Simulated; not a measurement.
# The valence band of Na3WClO4 as photoemission sees it, part 2 of 3

Wanted: projected DOS of Na3WClO4, weighted into photoemission and X-ray emission spectra, at several levels of theory. Spin–orbit coupling is left out of the bands throughout.

DFT, PBE, plane-wave PAW, default files, scalar-relativistic (the session's first sound run).

So far, gap on the k-mesh (eV): step 2 (the base run) 4.73.

## Step 3: With a Hubbard U

This step: DFT, PBE+U, plane-wave PAW, default files, scalar-relativistic.

Semilocal functionals spread d and f electrons too much; a Hubbard U localises them.

Contents of input.yaml:

```yaml
crystal:
  lattice:
    - [7.5181, 0.0, 0.0]
    - [0.0, 7.5181, 0.0]
    - [0.0, 0.0, 5.36]
  atoms:
    - { symbol: W, position: [0.5, 0.5, 0.5], spin: 0.6 }
    - { symbol: W, position: [0.0, 0.0, 0.5], spin: -0.6 }
    - { symbol: Cl, position: [0.0, 0.5, 0.1565] }
    - { symbol: Cl, position: [0.5, 0.0, 0.8435] }
    - { symbol: Na, position: [0.75, 0.75, 0.0] }
    - { symbol: Na, position: [0.25, 0.75, 0.0] }
    - { symbol: Na, position: [0.25, 0.25, 0.0] }
    - { symbol: Na, position: [0.75, 0.25, 0.0] }
    - { symbol: Na, position: [0.0, 0.5, 0.6397] }
    - { symbol: Na, position: [0.5, 0.0, 0.3603] }
    - { symbol: O, position: [0.0, 0.8111, 0.6981] }
    - { symbol: O, position: [0.6889, 0.5, 0.6981] }
    - { symbol: O, position: [0.0, 0.1889, 0.6981] }
    - { symbol: O, position: [0.3111, 0.5, 0.6981] }
    - { symbol: O, position: [0.5, 0.6889, 0.3019] }
    - { symbol: O, position: [0.1889, 0.0, 0.3019] }
    - { symbol: O, position: [0.5, 0.3111, 0.3019] }
    - { symbol: O, position: [0.8111, 0.0, 0.3019] }
magnetization:
  spin_polarized: true
kpoints:
  mp_grid: { grid: [4, 4, 4] }
  band_path:
    path:
      - [[0.0, 0.0, 0.0], [0.0, 0.5, 0.0], [0.5, 0.5, 0.0], [0.0, 0.0, 0.0], [0.0, 0.0, 0.5], [0.0, 0.5, 0.5], [0.5, 0.5, 0.5], [0.0, 0.0, 0.5]]
      - [[0.0, 0.5, 0.0], [0.0, 0.5, 0.5]]
      - [[0.5, 0.5, 0.0], [0.5, 0.5, 0.5]]
    npoints: 6
scf:
  occupations: { method: fermi_dirac, width: 0.02 }
  n_extra_bands: 40
hamiltonian:
  xc: pbe
  pseudopotentials: { kind: paw }
  hubbard: [{ species: W, l: d, u_eff: 4 }]
output:
  forces: true
  stress: true
  dos:
    projected:
      site_lists:
        W1: [0, 1]
        Cl3: [2, 3]
        Na5: [4, 5, 6, 7]
        Na9: [8, 9]
        O11: [10, 11, 12, 13, 14, 15, 16, 17]
    de: 0.05
    e_range: [-30, 12]
    nscf_kmesh: { grid: [6, 6, 8] }
  fatbands: true
```

Started as:

```sh
dft run input.yaml --threads 4 --pin off --max-ram 8192MiB --backend cpu --events-out ev --progress --plain --runs-dir out
```

Elapsed: 6.6 min, on 4 threads of Arm Neoverse V2, shared host; peak memory 2.9 GiB; 26 min of CPU time.

This step gave:

- free energy: -36395.1927 eV
- Fermi energy: 4.991 eV
- pressure: 3.654 GPa
- gap on the k-mesh: 4.702 eV
- share of occupied states in no projected shell: 0.0048 of the occupied states in the window
- gap on the path: 4.702 eV
- least direct gap on the path: 4.720 eV

Electronic bands along the path, in eV, zero at the valence-band maximum; # counts the bands kept:

| point | up #26 | up #28 | up #29 | up #30 | down #26 | down #28 | down #29 | down #30 |
| --- | --- | --- | --- | --- | --- | --- | --- | --- |
| Γ | -0.30 | -0.15 | -0.15 | -0.02 | -0.30 | -0.15 | -0.15 | -0.02 |
| halfway | -0.32 | -0.17 | -0.14 | -0.04 | -0.32 | -0.17 | -0.14 | -0.04 |
| X | -0.36 | -0.16 | -0.10 | -0.10 | -0.36 | -0.16 | -0.10 | -0.10 |
| halfway | -0.22 | -0.15 | -0.10 | -0.10 | -0.22 | -0.15 | -0.10 | -0.10 |
| M | -0.15 | -0.13 | -0.10 | -0.10 | -0.15 | -0.13 | -0.10 | -0.10 |
| halfway | -0.21 | -0.17 | -0.13 | -0.06 | -0.21 | -0.17 | -0.13 | -0.06 |
| Γ | -0.30 | -0.15 | -0.15 | -0.02 | -0.30 | -0.15 | -0.15 | -0.02 |
| halfway | -0.19 | -0.08 | -0.08 | -0.03 | -0.19 | -0.08 | -0.08 | -0.03 |
| Z | -0.10 | -0.04 | -0.01 | -0.01 | -0.10 | -0.04 | -0.01 | -0.01 |
| halfway | -0.16 | -0.04 | -0.02 | -0.01 | -0.16 | -0.04 | -0.02 | -0.01 |
| R | -0.26 | -0.12 | -0.01 | -0.01 | -0.26 | -0.12 | -0.01 | -0.01 |
| halfway | -0.31 | -0.15 | -0.01 | -0.01 | -0.31 | -0.15 | -0.01 | -0.01 |
| A | -0.25 | -0.21 | 0.00 | 0.00 | -0.25 | -0.21 | 0.00 | 0.00 |
| halfway | -0.22 | -0.08 | -0.02 | 0.00 | -0.22 | -0.08 | -0.02 | 0.00 |
| Z | -0.10 | -0.04 | -0.01 | -0.01 | -0.10 | -0.04 | -0.01 | -0.01 |
| jump to X | -0.36 | -0.16 | -0.10 | -0.10 | -0.36 | -0.16 | -0.10 | -0.10 |
| halfway | -0.30 | -0.15 | -0.06 | -0.06 | -0.30 | -0.15 | -0.06 | -0.06 |
| R | -0.26 | -0.12 | -0.01 | -0.01 | -0.26 | -0.12 | -0.01 | -0.01 |
| jump to M | -0.15 | -0.13 | -0.10 | -0.10 | -0.15 | -0.13 | -0.10 | -0.10 |
| halfway | -0.25 | -0.18 | -0.05 | -0.05 | -0.25 | -0.18 | -0.05 | -0.05 |
| A | -0.25 | -0.21 | 0.00 | 0.00 | -0.25 | -0.21 | 0.00 | 0.00 |

Of the projections kept (W s, W d, Cl p, Na s, O s, O p, not projected), the largest for each band there; the rest of the weight can lie on other orbitals:

| point | up #26 | up #28 | up #29 | up #30 | down #26 | down #28 | down #29 | down #30 |
| --- | --- | --- | --- | --- | --- | --- | --- | --- |
| Γ | O p 0.98 | O p 0.93 | O p 0.93 | O p 0.99 | O p 0.98 | O p 0.93 | O p 0.93 | O p 0.99 |
| X | O p 0.98 | O p 0.83 | O p 0.98 | O p 0.98 | O p 0.98 | O p 0.83 | O p 0.98 | O p 0.98 |
| M | O p 0.64 | O p 0.90 | O p 0.99 | O p 0.99 | O p 0.64 | O p 0.90 | O p 0.99 | O p 0.99 |
| Γ | O p 0.98 | O p 0.93 | O p 0.93 | O p 0.99 | O p 0.98 | O p 0.93 | O p 0.93 | O p 0.99 |
| Z | O p 0.79 | O p 0.99 | O p 0.97 | O p 0.97 | O p 0.79 | O p 0.99 | O p 0.97 | O p 0.97 |
| R | O p 0.76 | O p 0.97 | O p 0.94 | O p 0.94 | O p 0.76 | O p 0.97 | O p 0.94 | O p 0.94 |

Maxima picked by a test of local sharpness, so broad peaks and shoulders can be missing; peaks within 0.45 eV of a curve's cut are left out. Valence peaks, by row:

| photon energy (eV) | binding energy (eV) | height (% of the maximum within 13 eV) | main shell | its share (%) |
| --- | --- | --- | --- | --- |
| 21.2 | 2.905 | 90.88 | O 2p | 52.92 |
| 21.2 | 0.505 | 100 | O 2p | 64.08 |
| 150 | 20.66 | 296.6 | Na 2p | 99.75 |
| 150 | 15.4 | 68.79 | O 2s | 94.45 |
| 150 | 12.51 | 15.73 | Cl 3s | 84.37 |
| 150 | 2.905 | 60.65 | O 2p | 85.89 |
| 150 | 0.455 | 100 | O 2p | 72.02 |
| 1487 | 20.66 | 80.2 | Na 2p | 98.48 |
| 1487 | 15.4 | 117.5 | O 2s | 84.73 |
| 1487 | 12.51 | 53.6 | Cl 3s | 95.01 |
| 1487 | 2.905 | 100 | W 5d | 85.37 |
| 1487 | 0.705 | 43.48 | Cl 3p | 73.81 |
| 2984 | 20.66 | 32.46 | Na 2p | 96.98 |
| 2984 | 15.4 | 91.74 | O 2s | 79.33 |
| 2984 | 12.51 | 53.28 | Cl 3s | 96.24 |
| 2984 | 2.905 | 100 | W 5d | 91.88 |
| 2984 | 0.805 | 23.47 | Cl 3p | 70.68 |
| 5950 | 20.66 | 16.53 | Na 2p | 94.15 |
| 5950 | 15.4 | 85.47 | O 2s | 76.58 |
| 5950 | 12.51 | 63.67 | Cl 3s | 97.1 |
| 5950 | 2.905 | 100 | W 5d | 93.65 |
| 5950 | 0.855 | 16.11 | Cl 3p | 62.02 |

Spectra as before, but with a recipe of its own (widths, and in some runs the light), which changes peak heights and what is resolved: Gaussian 0.3 eV, Lorentzian 0.2 eV plus 0.03 times the binding energy, unpolarised light, analyser at 90°, Fermi edge at 20 K; some photon energies differ too.

Side by side:

| quantity | this run | base run | difference |
| --- | --- | --- | --- |
| gap on the path (eV) | 4.7021 | 4.7328 | -0.0307 |
| least direct gap on the path (eV) | 4.7198 | 4.7505 | -0.0307 |
| gap on the k-mesh (eV) | 4.7021 | 4.7328 | -0.0307 |

One result that differs is the gap on the path, 4.70 eV against 4.73 eV.

At this level the gap is 4.70 eV on the path. No moment survives the cycle: this start ends non-magnetic.

## Step 4: With LDA

This step: DFT, LDA, plane-wave PAW, default files, scalar-relativistic.

The run is repeated with LDA on the same cell, to see how much the levels hang on the functional.

Edit input.yaml of step 3 so:

```diff
@@ -38,5 +38,4 @@
 hamiltonian:
-  xc: pbe
+  xc: lda
   pseudopotentials: { kind: paw }
-  hubbard: [{ species: W, l: d, u_eff: 4 }]
 output:
```

It took 6.3 min on 4 threads; peak memory 2.2 GiB.

Numbers from this step:

```yaml
free_energy: -35606.4415 eV
fermi_energy: 4.446 eV
pressure: -2.054 GPa
gap_on_the_k_mesh: 4.479 eV
share_of_occupied_states_in_no_projected_shell: 0.005 of the occupied states in the window
gap_on_the_path: 4.479 eV
least_direct_gap_on_the_path: 4.495 eV
```

The electronic bands at the labelled points (eV, zero at the valence-band maximum; # counts the bands kept):

| point | up #26 | up #28 | up #29 | up #30 | down #26 | down #28 | down #29 | down #30 |
| --- | --- | --- | --- | --- | --- | --- | --- | --- |
| Γ | -0.31 | -0.14 | -0.14 | -0.02 | -0.31 | -0.14 | -0.14 | -0.02 |
| halfway | -0.33 | -0.16 | -0.14 | -0.04 | -0.33 | -0.16 | -0.14 | -0.04 |
| X | -0.36 | -0.13 | -0.10 | -0.10 | -0.36 | -0.13 | -0.10 | -0.10 |
| halfway | -0.19 | -0.12 | -0.10 | -0.10 | -0.19 | -0.12 | -0.10 | -0.10 |
| M | -0.11 | -0.11 | -0.10 | -0.10 | -0.11 | -0.11 | -0.10 | -0.10 |
| halfway | -0.21 | -0.16 | -0.13 | -0.06 | -0.21 | -0.16 | -0.13 | -0.06 |
| Γ | -0.31 | -0.14 | -0.14 | -0.02 | -0.31 | -0.14 | -0.14 | -0.02 |
| halfway | -0.17 | -0.08 | -0.08 | -0.03 | -0.17 | -0.08 | -0.08 | -0.03 |
| Z | -0.06 | -0.04 | 0.00 | 0.00 | -0.06 | -0.04 | 0.00 | 0.00 |
| halfway | -0.14 | -0.04 | -0.01 | 0.00 | -0.14 | -0.04 | -0.01 | 0.00 |
| R | -0.21 | -0.12 | 0.00 | 0.00 | -0.21 | -0.12 | 0.00 | 0.00 |
| halfway | -0.30 | -0.14 | -0.01 | -0.01 | -0.30 | -0.14 | -0.01 | -0.01 |
| A | -0.24 | -0.20 | 0.00 | 0.00 | -0.24 | -0.20 | 0.00 | 0.00 |
| halfway | -0.22 | -0.07 | -0.01 | 0.00 | -0.22 | -0.07 | -0.01 | 0.00 |
| Z | -0.06 | -0.04 | 0.00 | 0.00 | -0.06 | -0.04 | 0.00 | 0.00 |
| jump to X | -0.36 | -0.13 | -0.10 | -0.10 | -0.36 | -0.13 | -0.10 | -0.10 |
| halfway | -0.28 | -0.14 | -0.06 | -0.06 | -0.28 | -0.14 | -0.06 | -0.06 |
| R | -0.21 | -0.12 | 0.00 | 0.00 | -0.21 | -0.12 | 0.00 | 0.00 |
| jump to M | -0.11 | -0.11 | -0.10 | -0.10 | -0.11 | -0.11 | -0.10 | -0.10 |
| halfway | -0.22 | -0.16 | -0.05 | -0.05 | -0.22 | -0.16 | -0.05 | -0.05 |
| A | -0.24 | -0.20 | 0.00 | 0.00 | -0.24 | -0.20 | 0.00 | 0.00 |

Of the projections kept (W s, W d, Cl p, Na s, O s, O p, not projected), the largest for each band there; the rest of the weight can lie on other orbitals:

| point | up #26 | up #28 | up #29 | up #30 | down #26 | down #28 | down #29 | down #30 |
| --- | --- | --- | --- | --- | --- | --- | --- | --- |
| Γ | O p 0.98 | O p 0.91 | O p 0.91 | O p 0.99 | O p 0.98 | O p 0.91 | O p 0.91 | O p 0.99 |
| X | O p 0.74 | O p 0.74 | O p 0.98 | O p 0.98 | O p 0.74 | O p 0.74 | O p 0.98 | O p 0.98 |
| M | O p 0.85 | O p 0.99 | O p 0.57 | O p 0.57 | O p 0.85 | O p 0.99 | O p 0.57 | O p 0.57 |
| Γ | O p 0.98 | O p 0.91 | O p 0.91 | O p 0.99 | O p 0.98 | O p 0.91 | O p 0.91 | O p 0.99 |
| Z | O p 0.71 | O p 0.99 | O p 0.95 | O p 0.95 | O p 0.71 | O p 0.99 | O p 0.95 | O p 0.95 |
| R | O p 0.69 | O p 0.96 | O p 0.89 | O p 0.89 | O p 0.69 | O p 0.96 | O p 0.89 | O p 0.89 |

The DOS has structure finer than the step of the table below, so its rows give means over 2 eV, whole bins alone (the curve runs from -22.1 to 14.1 eV). Peaks (eV: height): total -20.6: 183, -19.9: 120, -15.1: 59.6, -0.1: 42.4; O 2p -3.2: 20.3, -2.8: 17.8, -0.9: 11.9, -0.1: 38.4; Cl 3p -0.9: 8.45, -0.7: 17.0; W 5d -3.2: 9.70, -2.8: 9.91, 5.5: 9.34, 7.3: 11.6; Cl 3s -12.3: 36.8.

* holds the states left over by the projection beside any projected weight of its own, shared among the starred shells. The DOS by E, zero at the valence-band maximum; means over each step; 7 of 11 lines; values in states/eV/cell:

| E (eV) | total | O 2p | Cl 3p | W 5d | Cl 3s | Na 3s | O 2s |
| --- | --- | --- | --- | --- | --- | --- | --- |
| -20 | 18.0 | 0.0181 | 0.00942 | 0.00385 | 0.00497 | 0.0115 | 0.0294 |
| -18 | 0 | 0 | 0 | 0 | 0 | 0 | 0 |
| -16 | 7.06 | 0.0519 | 4.9e-4 | 0.569 | 1.3e-4 | 0.180 | 5.80 |
| -14 | 0.943 | 0.00351 | 3.8e-5 | 0.0989 | 0 | 0.00948 | 0.803 |
| -12 | 2.00 | 0.00134 | 1.9e-4 | 0.00185 | 1.86 | 0.115 | 0.00653 |
| -10 | 0 | 0 | 0 | 0 | 0 | 0 | 0 |
| -8 | 0 | 0 | 0 | 0 | 0 | 0 | 0 |
| -6 | 0 | 0 | 0 | 0 | 0 | 0 | 0 |
| -4 | 5.31 | 3.22 | 0.103 | 1.54 | 0.00988 | 0.238 | 0.139 |
| -2 | 10.5 | 6.71 | 1.44 | 1.69 | 0.00501 | 0.174 | 0.218 |
| 0 | 14.2 | 9.54 | 4.17 | 0.0399 | 0.00308 | 0.123 | 0.0579 |
| 2 | 0 | 0 | 0 | 0 | 0 | 0 | 0 |
| 4 | 0.128 | 0.00969 | 0.00181 | 0.0173 | 0.00488 | 0.0582 | 0.0161 |
| 6 | 8.14 | 2.20 | 0.0592 | 3.51 | 0.0472 | 0.840 | 0.319 |
| 8 | 6.89 | 1.20 | 0.0866 | 1.74 | 0.0348 | 1.68 | 0.282 |
| 10 | 8.51 | 0.284 | 0.0553 | 0.250 | 0.0179 | 1.75 | 0.0673 |
| 12 | 8.01 | 0.154 | 0.0377 | 0.117 | 0.00295 | 0.477 | 0.0398 |

The two runs compared:

| quantity | this run | base run | difference |
| --- | --- | --- | --- |
| gap on the path (eV) | 4.4787 | 4.7328 | -0.254 |
| least direct gap on the path (eV) | 4.4954 | 4.7505 | -0.255 |
| gap on the k-mesh (eV) | 4.4787 | 4.7328 | -0.254 |

One result that differs is the least direct gap on the path, 4.50 eV against 4.75 eV.

At this level the gap is 4.48 eV on the path. The starting moments have collapsed: the run ends non-magnetic.

## Step 5: With RPBE

This step: DFT, RPBE, plane-wave PAW, default files, scalar-relativistic.

The run is repeated with RPBE on the same cell, to see how much the levels hang on the functional.

Edit input.yaml of step 4 so:

```diff
@@ -38,3 +38,3 @@
 hamiltonian:
-  xc: lda
+  xc: rpbe
   pseudopotentials: { kind: paw }
```

Wall time 6.3 min (4 threads); peak memory 2.3 GiB; 25 min of CPU time.

Numbers from this step:

| Quantity | Value |
| --- | --- |
| free energy | -36468.2988 eV |
| Fermi energy | 5.253 eV |
| pressure | 6.018 GPa |
| gap on the k-mesh | 4.959 eV |
| share of occupied states in no projected shell | 0.0046 of the occupied states in the window |
| gap on the path | 4.959 eV |
| least direct gap on the path | 4.978 eV |

Electronic bands along the path, in eV, zero at the valence-band maximum; # counts the bands kept:

| point | up #26 | up #28 | up #29 | up #30 | down #26 | down #28 | down #29 | down #30 |
| --- | --- | --- | --- | --- | --- | --- | --- | --- |
| Γ | -0.28 | -0.14 | -0.14 | -0.02 | -0.28 | -0.14 | -0.14 | -0.02 |
| halfway | -0.30 | -0.16 | -0.13 | -0.04 | -0.30 | -0.16 | -0.13 | -0.04 |
| X | -0.35 | -0.15 | -0.09 | -0.09 | -0.35 | -0.15 | -0.09 | -0.09 |
| halfway | -0.22 | -0.15 | -0.10 | -0.10 | -0.22 | -0.15 | -0.10 | -0.10 |
| M | -0.15 | -0.13 | -0.10 | -0.10 | -0.15 | -0.13 | -0.10 | -0.10 |
| halfway | -0.20 | -0.16 | -0.12 | -0.06 | -0.20 | -0.16 | -0.12 | -0.06 |
| Γ | -0.28 | -0.14 | -0.14 | -0.02 | -0.28 | -0.14 | -0.14 | -0.02 |
| halfway | -0.18 | -0.07 | -0.07 | -0.03 | -0.18 | -0.07 | -0.07 | -0.03 |
| Z | -0.10 | -0.04 | -0.01 | -0.01 | -0.10 | -0.04 | -0.01 | -0.01 |
| halfway | -0.15 | -0.04 | -0.02 | -0.01 | -0.15 | -0.04 | -0.02 | -0.01 |
| R | -0.25 | -0.11 | -0.01 | -0.01 | -0.25 | -0.11 | -0.01 | -0.01 |
| halfway | -0.31 | -0.15 | -0.01 | -0.01 | -0.31 | -0.15 | -0.01 | -0.01 |
| A | -0.24 | -0.21 | 0.00 | 0.00 | -0.24 | -0.21 | 0.00 | 0.00 |
| halfway | -0.21 | -0.08 | -0.02 | 0.00 | -0.21 | -0.08 | -0.02 | 0.00 |
| Z | -0.10 | -0.04 | -0.01 | -0.01 | -0.10 | -0.04 | -0.01 | -0.01 |
| jump to X | -0.35 | -0.15 | -0.09 | -0.09 | -0.35 | -0.15 | -0.09 | -0.09 |
| halfway | -0.29 | -0.14 | -0.06 | -0.06 | -0.29 | -0.14 | -0.06 | -0.06 |
| R | -0.25 | -0.11 | -0.01 | -0.01 | -0.25 | -0.11 | -0.01 | -0.01 |
| jump to M | -0.15 | -0.13 | -0.10 | -0.10 | -0.15 | -0.13 | -0.10 | -0.10 |
| halfway | -0.24 | -0.17 | -0.04 | -0.04 | -0.24 | -0.17 | -0.04 | -0.04 |
| A | -0.24 | -0.21 | 0.00 | 0.00 | -0.24 | -0.21 | 0.00 | 0.00 |

Of the projections kept (W s, W d, Cl p, Na s, O s, O p, not projected), the largest for each band there; the rest of the weight can lie on other orbitals:

| point | up #26 | up #28 | up #29 | up #30 | down #26 | down #28 | down #29 | down #30 |
| --- | --- | --- | --- | --- | --- | --- | --- | --- |
| Γ | O p 0.98 | O p 0.94 | O p 0.94 | O p 0.99 | O p 0.98 | O p 0.94 | O p 0.94 | O p 0.99 |
| X | O p 0.98 | O p 0.84 | O p 0.98 | O p 0.98 | O p 0.98 | O p 0.84 | O p 0.98 | O p 0.98 |
| M | O p 0.65 | O p 0.91 | O p 0.99 | O p 0.99 | O p 0.65 | O p 0.91 | O p 0.99 | O p 0.99 |
| Γ | O p 0.98 | O p 0.94 | O p 0.94 | O p 0.99 | O p 0.98 | O p 0.94 | O p 0.94 | O p 0.99 |
| Z | O p 0.80 | O p 0.99 | O p 0.97 | O p 0.97 | O p 0.80 | O p 0.99 | O p 0.97 | O p 0.97 |
| R | O p 0.77 | O p 0.97 | O p 0.94 | O p 0.94 | O p 0.77 | O p 0.97 | O p 0.94 | O p 0.94 |

(Part 2 of 3 ends here.)

[Logs are printed without paths, hosts, clocks, repeated set-up lines and the standing remarks that a program may print on its own settings, such as how far it seeks lower states.]

[Hosts, paths, dates, database ids (printed as entryN), source tags and the programs' standing remarks are cut or masked in the printed files.]

[Maps of the electrostatic potential energy from the program leave out the sawtooth potential of an applied field or a dipole correction, so their vacuum need not be flat; work functions include it.]

[Peak lists hold at most the 14 tallest peaks of each spectrum; further lines can be left out.]
